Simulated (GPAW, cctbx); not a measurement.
# NbRu3C: what bonding does to one electron reflection, worked out

NbRu3C, Pm-3m (no. 221), a = 4.0484 Å, b = 4.0484 Å, c = 4.0484 Å, α = 90.00°, β = 90.00°, γ = 90.00°.

```csv
atom,mult.,x,y,z
Ru1,3,0,1/2,1/2
Nb1,1,0,0,0
C1,1,1/2,1/2,1/2
```

The structure was built from the perovskite structure type, with a starting volume within about 10 % of a database entry's, and then relaxed; it need not be the stable form.

A DFT run (GPAW, PBE, 550 eV, 6×6×6 k-points, Fermi–Dirac width 0.1 eV) gives the static X-ray structure factor of 010 as 8.112 e for the conventional cell; superposed free atoms give 7.861 e. **Problem.** Find the Fourier component V of the crystal potential and the two-beam extinction distance at 200 kV in both cases.

## 1. Geometry

The cell volume is Ω = 66.35 Å³ and d(010) = 4.0484 Å, so g = 1/d = 0.2470 Å⁻¹.

## 2. The nuclei

Electrons feel nuclei as well as electrons, so the nuclear charges are summed with the same phases.

Phase sums Σ exp(2πi h·x), turned so that the total is real and positive: Ru +1.000, Nb -1.000, C +1.000. Then F_Z = 44 × (+1.000) + 41 × (-1.000) + 6 × (+1.000) = 9.00 e. The electron term has the same sign for this reflection.

## 3. Mott–Bethe

Poisson's equation, term by term, gives V = (e/4πε₀)(F_Z − F)/(πΩg²), with e/4πε₀ = 14.3996 V Å.

The prefactor is 14.3996 × 4.0484²/(π × 66.35) = 1.13219 V per electron. Free atoms: (9.00 − 7.861) × 1.13219 = 1.290 V. Crystal: (9.00 − 8.112) × 1.13219 = 1.005 V. F changes by +3.19 % and V by -22.0 %: the same 0.25 e is measured against F_Z − F = 1.1 e in place of F = 7.9 e.

## 4. Extinction distance

In the two-beam case ξ = 1/(λU) with U = 2γm₀eV/h², that is ξ = 150.41 V Å²/(γλV).

At 200 kV, λ = 0.02508 Å and γ = 1.3914. Free atoms: ξ = 3343 Å. Crystal: ξ = 4287 Å. The thickness fringes go as sin²(πt/ξ), so the two patterns slip by a quarter of a period when t|1/ξ₁ − 1/ξ₀| = 1/4, at t ≈ 379 nm. Thermal motion, absorption and many-beam coupling, left out here, change a real pattern.

## 5. Answer

V(010) is 1.01 V against 1.29 V, and ξ is 4287 against 3343 Å. Limits: static atoms, two beams.

Run times and hardware (NbRu3C), on shared hosts:

| program | run | level | atoms | k-mesh | cutoff | hardware | wall time |
| --- | --- | --- | --- | --- | --- | --- | --- |
| GPAW | relaxation | PBE | 5 | 5×5×5 | 670 eV | 4 MPI ranks of Arm Neoverse V1 | 32 s |
| GPAW | SCF and density | PBE | 5 | 6×6×6 | 550 eV | 4 MPI ranks of Arm Neoverse V1 | 19 s |
| cctbx | structure factors | – | – | – | – | 1 thread of Arm Neoverse V1 | 0.3 s |

Each time is that of one step. Some steps read the files of earlier runs, which need not all be listed here.

[Outputs are excerpts: Python notices, other lines and further rows are left out; steps that failed or that the build refused (PBEsol, TPSS) are not shown.]

[Logs are printed without paths, hosts, clocks, repeated set-up lines and the standing remarks that a program may print on its own settings, such as how far it seeks lower states.]
